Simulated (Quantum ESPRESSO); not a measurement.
Computed results, one entry a study.

```
! title: Work function and surface energy of Au(111) against thickness
! method: plane-wave DFT, PBE, GBRV ultrasoft pseudopotentials (and 1 further level or step)
! program: Quantum ESPRESSO 7.5
! settings of one run: cutoff 40 Ry, smearing, Marzari-Vanderbilt smearing, smearing width 0.02 Ry, SCF threshold 1.00e-7, metal on, maxstep 100, builder fcc111, a 4.08, (3, 4, 5, 6, 7, 8) layers, vacuum 7.5, k 12, k2 12, gbrv-pbe-1.5 potentials, 12×12×1 k-mesh, assume isolated esm, esm bc bc1
! cost: 3 runs, 19 min in all on 4 MPI ranks of Arm Neoverse V2, shared host (the runs of this entry)
! notes: The slabs are cut from the bulk at the tabulated lattice constant and not relaxed; the surface energy comes from a straight line through the energies of all but the thinnest slab. Spin-orbit coupling is left out; depending on the atoms that carry the levels of interest, it can split and shift them by tenths of an eV to an eV or more.
! work function of the thickest slab, PBE, GBRV ultrasoft: 5.16 eV
! unrelaxed surface energy, PBE, GBRV ultrasoft: 0.64 J/m²
! work function of the thickest slab, PBE, SSSP efficiency: 5.15 eV
! unrelaxed surface energy, PBE, SSSP efficiency: 0.65 J/m²
CELL_PARAMETERS angstrom
2.88500 0.00000 0.00000
1.44250 2.49848 0.00000
0.00000 0.00000 31.48912
ATOMIC_POSITIONS crystal
Au 0.66667 0.66667 0.23818
Au 0.00000 0.00000 0.31298
Au 0.33333 0.33333 0.38779
Au 0.66667 0.66667 0.46260
Au 0.00000 0.00000 0.53740
Au 0.33333 0.33333 0.61221
Au 0.66667 0.66667 0.68702
Au 0.00000 0.00000 0.76182
```

[Logs are printed without paths, hosts, clocks, repeated set-up lines and the standing remarks that a program may print on its own settings, such as how far it seeks lower states.]

[Hosts, paths, dates, database ids (printed as entryN), source tags and the programs' standing remarks are cut or masked in the printed files.]

[Maps of the electrostatic potential energy from the unnamed code leave out the sawtooth potential of an applied field or a dipole correction, so their vacuum need not be flat; planar profiles and work functions include it.]
